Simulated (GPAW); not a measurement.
**Fe K-edge XANES of FeB2W2 (Immm)**

What does one-electron theory with a core hole give for the Fe K edge of FeB2W2 (Immm)?

Calculated with GPAW 26.7.0; X-ray absorption from dipole matrix elements to empty bands, plane-wave PAW LDA, without spin-orbit coupling.

## 1. Set-up

It takes space group Immm (No. 71, orthorhombic). Conventional cell: a = 3.152 Å, b = 4.563 Å, c = 7.099 Å, α = 90.00°, β = 90.00°, γ = 90.00°. Nearest to W lie 6 B at 2.34 to 2.50 Å. Nearest to Fe lie 4 B at 2.07 Å. B has 1 B at 1.89 Å and 2 Fe at 2.07 Å and 6 W at 2.34 to 2.50 Å nearest. Farther neighbours are not listed.

## 2. The field without a hole

The ground state comes first: it tells whether the system has a gap, which decides how the excited electron is treated.

Contents of scf.py:

```python
import numpy as np
from ase import Atoms
from ase.parallel import parprint, paropen
from gpaw import GPAW, PW, FermiDirac, Mixer, MixerDif, setup_paths
from gpaw.test import gen
setup_paths.insert(0, '.')
gen('Fe', name='nch1s', xcname='LDA', corehole=(1, 0, 0), write_xml=True)
from gpaw.mpi import world
world.barrier()

atoms = Atoms('W2FeB2',
    cell=[[-1.57602716, 2.28139065, 3.54961874],
     [1.57602716, -2.28139065, 3.54961874],
     [1.57602716, 2.28139065, -3.54961874]],
    scaled_positions=[[0.29680223, 0.79680223, 0.5],
     [0.70319777, 0.20319777, 0.5],
     [0, 0, 0],
     [0.2934348, 0.5, 0.7934348],
     [0.7065652, 0.5, 0.2065652]],
    magmoms=[0.0, 0.0, 4.0, 0.0, 0.0],
    pbc=True)
atoms.calc = calc = GPAW(legacy_gpaw=True, mode=PW(430), xc='LDA', setups={2: 'nch1s'},
    kpts={'size': (9, 9, 9), 'gamma': True}, occupations=FermiDirac(0.05),
    charge=0, mixer=MixerDif(0.05, 8, 50), maxiter=150,
    convergence={'density': 0.0001}, txt='scf.txt')
energy = atoms.get_potential_energy() + calc.get_reference_energy()
ef = calc.get_fermi_level()
out = dict(energy=energy, fermi=ef, forces=atoms.get_forces().tolist(), magmoms=atoms.get_magnetic_moments().tolist())
parprint(f'all-electron energy {energy:.4f} eV, Fermi level {ef:.4f} eV')
ev = np.array([[calc.get_eigenvalues(k, s) for k in range(len(calc.get_ibz_k_points()))] for s in range(calc.get_number_of_spins())])
out['homo'], out['lumo'], out['counts'] = ev[ev < ef].max(), ev[ev > ef].min(), sorted(set((ev < ef).sum((0, 2)).tolist()))
out['filled'] = (ev[:, 0] < ef).sum(1).tolist()
import json
with paropen('out.json', 'w') as f:
    json.dump(out, f)
```

Launch:

```bash
$ OMP_NUM_THREADS=1 mpirun -n 4 gpaw python scf.py
```

Numbers of over 12 decimals in the logs are rounded to 6 here.

Log:

```text
Input parameters:
  convergence: {density: 0.0001}
  kpts: {gamma: True,
         size: (9, 9, 9)}
  maxiter: 150
  mixer: {backend: pulay,
          beta: 0.05,
          method: difference,
          nmaxold: 8,
          weight: 50}
  mode: {ecut: 430.0,
         name: pw}
  occupations: {fixmagmom: False,
                name: fermi-dirac,
                width: 0.05}
  setups: {2: nch1s}

Initialize ...

[... PAW data sets ...]

Reference energy: -912915.380363  # eV

Spin-polarized calculation.
Initial magnetic moment: 4.000000

[... convergence settings ...]
Symmetries present (total): 8
  [... symmetry matrices ...]

729 k-points: 9 x 9 x 9 Monkhorst-Pack grid
125 k-points in the irreducible part of the Brillouin zone
       k-points in crystal coordinates                weights
   0:     0.00000000    0.00000000    0.00000000          1/729
   1:     0.11111111   -0.11111111   -0.11111111          2/729
   2:     0.11111111   -0.11111111    0.00000000          4/729
   3:     0.11111111   -0.11111111    0.11111111          2/729
   4:     0.11111111    0.00000000   -0.11111111          4/729
   5:     0.11111111    0.00000000    0.00000000          4/729
   6:     0.11111111    0.11111111   -0.11111111          2/729
   7:     0.22222222   -0.22222222   -0.22222222          2/729
   8:     0.22222222   -0.22222222   -0.11111111          4/729
   9:     0.22222222   -0.22222222    0.00000000          4/729
          ...
 124:     0.44444444    0.44444444    0.44444444          8/729

Wave functions: Plane wave expansion
  Cutoff energy: 430.000 eV
  Number of coefficients (min, max): 1021, 1059
  Pulay-stress correction: 0.000000 eV/Ang^3 (de/decut=0.000000)
  Using FFTW library
  Wavefunction extrapolation:
    Improved wavefunction reuse through dual PAW basis

Occupation numbers: Fermi-Dirac:
  width: 0.0500  # eV

Eigensolver
   Davidson(niter=2)

Densities:
  Coarse grid: 24*24*24 grid
  Fine grid: 48*48*48 grid
  Total Charge: 0.000000

Density mixing:
  Method: difference
  Backend: pulay
  Linear mixing parameter: 0.05
  old densities: 8
  Width of damping distribution: 1.1
  Damping of long wavelength oscillations: 50

[... Hamiltonian set-up ...]
Number of atoms: 5
Number of atomic orbitals: 43
Number of bands in calculation: 32
Number of valence electrons: 42
Bands to converge: occupied

... initialized

Initializing position-dependent things.

Density initialized from atomic densities
Creating initial wave functions:
  32 bands from LCAO basis set

        B
         W
           W
            B
       Fe

Atomic positions and initial magnetic moments

Positions:
   0 W      1.576027    0.000000    2.107070    ( 0.0000,  0.0000,  0.0000)
   1 W     -0.000000    2.281391    1.442549    ( 0.0000,  0.0000,  0.0000)
   2 Fe     0.000000    0.000000    0.000000    ( 0.0000,  0.0000,  4.0000)
   3 B      1.576027    1.338879    0.000000    ( 0.0000,  0.0000,  0.0000)
   4 B      0.000000    0.942512    3.549619    ( 0.0000,  0.0000,  0.0000)

Unit cell:
           periodic     x           y           z      points  spacing
  1. axis:    yes   -1.576027    2.281391    3.549619    24     0.1599
  2. axis:    yes    1.576027   -2.281391    3.549619    24     0.1200
  3. axis:    yes    1.576027    2.281391   -3.549619    24     0.1081

  Lengths:   4.504264   4.504264   4.504264
  Angles:  139.038009 119.138616  75.991325

Effective grid spacing dv^(1/3) = 0.1546

iter:   1   -54.501899                   +4.0059
iter:   2   -54.594894   -0.91  -1.12    +2.4013
iter:   3   -53.802230   -1.23  -1.17    +1.0601
iter:   4   -53.563724   -1.55  -1.33    +0.7264
iter:   5   -53.117612   -1.53  -1.44    +0.9001
iter:   6   -53.116793   -2.65  -1.70    +0.9334
iter:   7   -53.180056   -2.09  -1.79    +0.7310
iter:   8   -53.177933   -2.74  -2.27    +0.5436
iter:   9   -53.183858c  -2.99  -2.47    +0.5215
iter:  10   -53.191000c  -3.06  -2.51    +0.4048
iter:  11   -53.178682c  -3.82  -2.59    +0.4817
iter:  12   -53.180962c  -4.24  -2.93    +0.4441
iter:  13   -53.194503c  -3.70  -3.43    +0.2416
iter:  14   -53.201747c  -3.46  -3.09    +0.0216
iter:  15   -53.200476c  -4.51  -2.97    +0.0447
iter:  16   -53.200570c  -5.13  -3.51    +0.0430
iter:  17   -53.200582c  -5.45  -3.50    +0.0346
iter:  18   -53.200622c  -4.98  -3.62    +0.0021
iter:  19   -53.200614c  -5.77  -4.02c   -0.0011
iter:  20   -53.200631c  -6.29  -4.11c   -0.0009
iter:  21   -53.200588c  -6.25  -3.97    -0.0007
iter:  22   -53.200589c  -6.75  -4.69c   -0.0002
iter:  23   -53.200589c  -7.08  -4.95c   -0.0002
iter:  24   -53.200589c  -7.41c -5.29c   -0.0002

Converged after 24 iterations.

Dipole moment: (0.000000, -0.000000, -0.000000) |e|*Ang

Total magnetic moment: (0.000000, 0.000000, -0.000155)
Local magnetic moments:
   0 W  ( 0.000000,  0.000000,  0.000009)
   1 W  ( 0.000000,  0.000000,  0.000009)
   2 Fe ( 0.000000,  0.000000, -0.000144)
   3 B  ( 0.000000,  0.000000,  0.000001)
   4 B  ( 0.000000,  0.000000,  0.000001)

Energy contributions relative to reference atoms: (reference = -912915.380363)

Kinetic:        +29.088931
Potential:      -28.958273
External:        +0.000000
XC:             -53.387832
Entropy (-ST):   -0.021870
Local:           +0.067521
SIC:             +0.000000
--------------------------
Free energy:    -53.211524
Extrapolated:   -53.200589

Spin contamination: 0.000029 electrons
Showing only first 2 kpts
                      Up                     Down
 Kpt  Band  Eigenvalues  Occupancy  Eigenvalues  Occupancy
  0    19     13.47875    0.99999     13.47865    0.99999
  0    20     13.76591    0.99763     13.76583    0.99763
  0    21     14.29023    0.01161     14.29019    0.01161
  0    22     16.47719    0.00000     16.47716    0.00000

  1    19     13.15408    1.00000     13.15401    1.00000
  1    20     13.33163    1.00000     13.33156    1.00000
  1    21     13.83972    0.98970     13.83961    0.98973
  1    22     16.77449    0.00000     16.77446    0.00000

Fermi level: 14.06800

No gap
No difference between direct/indirect transitions

Forces in eV/Ang:
  0 W     0.00000    0.00000    0.10980
  1 W     0.00000    0.00000   -0.10980
  2 Fe    0.00000    0.00000    0.00000
  3 B     0.00000    0.09503    0.00000
  4 B     0.00000   -0.09503    0.00000
Scalar-relativistic atomic LDA calculation for Fe (Iron, Z=26)
Core hole in 1s state (1s occupation: 2.0)
600 radial gridpoints.
|------------------------------------------------|
|------------------------------------------------|
[... the atom generator's iteration count ...]

Energy contributions:
-------------------------
Kinetic:    +1284.264080
XC:           -53.235167
Potential:  -2501.009771
-------------------------
Total:      -1269.980858

state      eigenvalue         ekin         rmax
-----------------------------------------------
1s^2.0 :  -256.537163   333.052433        0.038
2s^2.0 :   -30.049693    60.753742        0.223
2p^6.0 :   -25.651450    59.336601        0.180
3s^2.0 :    -3.435663    13.232265        0.701
3p^6.0 :    -2.202535    11.546501        0.712
3d^6.0 :    -0.284898     7.086297        0.707
4s^2.0 :    -0.201423     1.185406        2.391
4p^0.0 :    -0.052601     0.544936        3.296
-----------------------------------------------
(units: Bohr and Hartree)

Generating PAW setup
Kinetic energy of the core from tauc = 1248.722333274889
Cutoffs:
rc(s)=2.200
rc(p)=2.000
rc(d)=2.000
rc(vbar)=1.800
rc(comp)=2.000
rc(nct)=2.200

Kinetic energy of the core states: 1239.375486
Charge: 0.0
Core electrons: 18.0
Valence electrons: 8.0
Pseudo-core charge: 0.898909
Shape function alpha=2.500
Pseudo-electron charge 4.996357
state    eigenvalue         norm
--------------------------------
4s(2) :    -0.201423     1.027602
*s    :     0.798577
4p(0) :    -0.052601     0.991270
*p    :     0.947399
3d(6) :    -0.284898     0.340374
*d    :     0.715102
--------------------------------

Diagonalizing with gridspacing h=0.050

state   all-electron     PAW
-------------------------------
4s:      -0.201423    -0.201507
4p:      -0.052601    -0.052622
3d:      -0.284898    -0.285412
*f:                    0.070434
-------------------------------
all-electron energy -912968.5810 eV, Fermi level 14.0680 eV
```

Wall time 2.1 min (4 MPI ranks of Arm Neoverse V1, shared host); peak memory 0.36 GiB.

The mesh shows no gap, so the system is treated as a metal and the core electron is put at the Fermi level (neutral cell).

## 3. Reference energy of the supercell

The photon energy needs a difference of total energies, so the cell and mesh of the coming hole run are first run without a hole.

Contents of scf.py:

```python
import numpy as np
from ase import Atoms
from ase.parallel import parprint, paropen
from gpaw import GPAW, PW, FermiDirac, Mixer, MixerDif, setup_paths
from gpaw.test import gen
setup_paths.insert(0, '.')
gen('Fe', name='nch1s', xcname='LDA', corehole=(1, 0, 0), write_xml=True)
from gpaw.mpi import world
world.barrier()

atoms = Atoms('W10Fe5B10',
    cell=[[4.72808148, 2.28139065, -3.54961874],
     [-4.72808148, -2.28139065, -3.54961874],
     [-6.30410864, 4.5627813, 0]],
    scaled_positions=[[0.80319777, 0.60319777, 0.9],
     [0.40319777, 0.00319777, 0.3],
     [0.60319777, 0.80319777, 0.1],
     [0.20319777, 0.20319777, 0.5],
     [0.00319777, 0.40319777, 0.7],
     [0.99680223, 0.59680223, 0.3],
     [0.59680223, 0.99680223, 0.7],
     [0.79680223, 0.79680223, 0.5],
     [0.39680223, 0.19680223, 0.9],
     [0.19680223, 0.39680223, 0.1],
     [0, 0, 0],
     [0.6, 0.4, 0.4],
     [0.8, 0.2, 0.2],
     [0.4, 0.6, 0.6],
     [0.2, 0.8, 0.8],
     [0.21737392, 0.78262608, 0.07606088],
     [0.81737392, 0.18262608, 0.47606088],
     [0.01737392, 0.98262608, 0.27606088],
     [0.61737392, 0.38262608, 0.67606088],
     [0.41737392, 0.58262608, 0.87606088],
     [0.58262608, 0.41737392, 0.12393912],
     [0.18262608, 0.81737392, 0.52393912],
     [0.38262608, 0.61737392, 0.32393912],
     [0.98262608, 0.01737392, 0.72393912],
     [0.78262608, 0.21737392, 0.92393912]],
    magmoms=[0.0, 0.0, 0.0, 0.0, 0.0, 0.0, 0.0, 0.0, 0.0, 0.0, 4.0, 4.0, 4.0, 4.0, 4.0, 0.0, 0.0, 0.0, 0.0, 0.0, 0.0, 0.0, 0.0, 0.0, 0.0],
    pbc=True)
atoms.calc = calc = GPAW(legacy_gpaw=True, mode=PW(430), xc='LDA', setups={10: 'nch1s'},
    kpts={'size': (3, 3, 3), 'gamma': True}, occupations=FermiDirac(0.1),
    charge=0, mixer=MixerDif(0.05, 8, 50), maxiter=150,
    convergence={'density': 0.0001}, txt='scf.txt')
energy = atoms.get_potential_energy() + calc.get_reference_energy()
ef = calc.get_fermi_level()
out = dict(energy=energy, fermi=ef, forces=atoms.get_forces().tolist(), magmoms=atoms.get_magnetic_moments().tolist())
parprint(f'all-electron energy {energy:.4f} eV, Fermi level {ef:.4f} eV')
ev = np.array([[calc.get_eigenvalues(k, s) for k in range(len(calc.get_ibz_k_points()))] for s in range(calc.get_number_of_spins())])
out['homo'], out['lumo'], out['counts'] = ev[ev < ef].max(), ev[ev > ef].min(), sorted(set((ev < ef).sum((0, 2)).tolist()))
out['filled'] = (ev[:, 0] < ef).sum(1).tolist()
import json
with paropen('out.json', 'w') as f:
    json.dump(out, f)
```

Log:

```text
Input parameters:
  convergence: {density: 0.0001}
  kpts: {gamma: True,
         size: (3, 3, 3)}
  maxiter: 150
  mixer: {backend: pulay,
          beta: 0.05,
          method: difference,
          nmaxold: 8,
          weight: 50}
  mode: {ecut: 430.0,
         name: pw}
  occupations: {fixmagmom: False,
                name: fermi-dirac,
                width: 0.1}
  setups: {10: nch1s}

Initialize ...

[...]
*s    :     0.798577
4p(0) :    -0.052601     0.991270
*p    :     0.947399
3d(6) :    -0.284898     0.340374
*d    :     0.715102
--------------------------------

Diagonalizing with gridspacing h=0.050

state   all-electron     PAW
-------------------------------
4s:      -0.201423    -0.201507
4p:      -0.052601    -0.052622
3d:      -0.284898    -0.285412
*f:                    0.070434
-------------------------------
all-electron energy -4564843.0190 eV, Fermi level 14.0861 eV
[key lines of the parts left out:]
Converged after 25 iterations.
Dipole moment: (0.000000, 0.000000, -0.000000) |e|*Ang
Free energy:   -266.318727
Fermi level: 14.08609
```

The job ended after 4.9 min (4 MPI ranks; peak memory 0.53 GiB; 19 min of CPU time).

Reference energy: -4564843.019 eV with the cores included.

(Continued in part 2 of 3.)

[Banner, clock and machine lines of the logs are left out without a mark of their own.]

[Logs are printed without paths, hosts, clocks, repeated set-up lines and the standing remarks that a program may print on its own settings, such as how far it seeks lower states.]

[Hosts, paths, dates, database ids (printed as entryN), source tags and the programs' standing remarks are cut or masked in the printed files.]

[Lists of maxima count a maximum above −3 eV only where it reaches 4 % of the highest in the window and stands out from its surroundings by 2 % of it (1.5 % where it reaches 55 %); shoulders and weaker maxima are passed over, and of the rest the first, up to two pre-edge ones and the few strongest are named.]
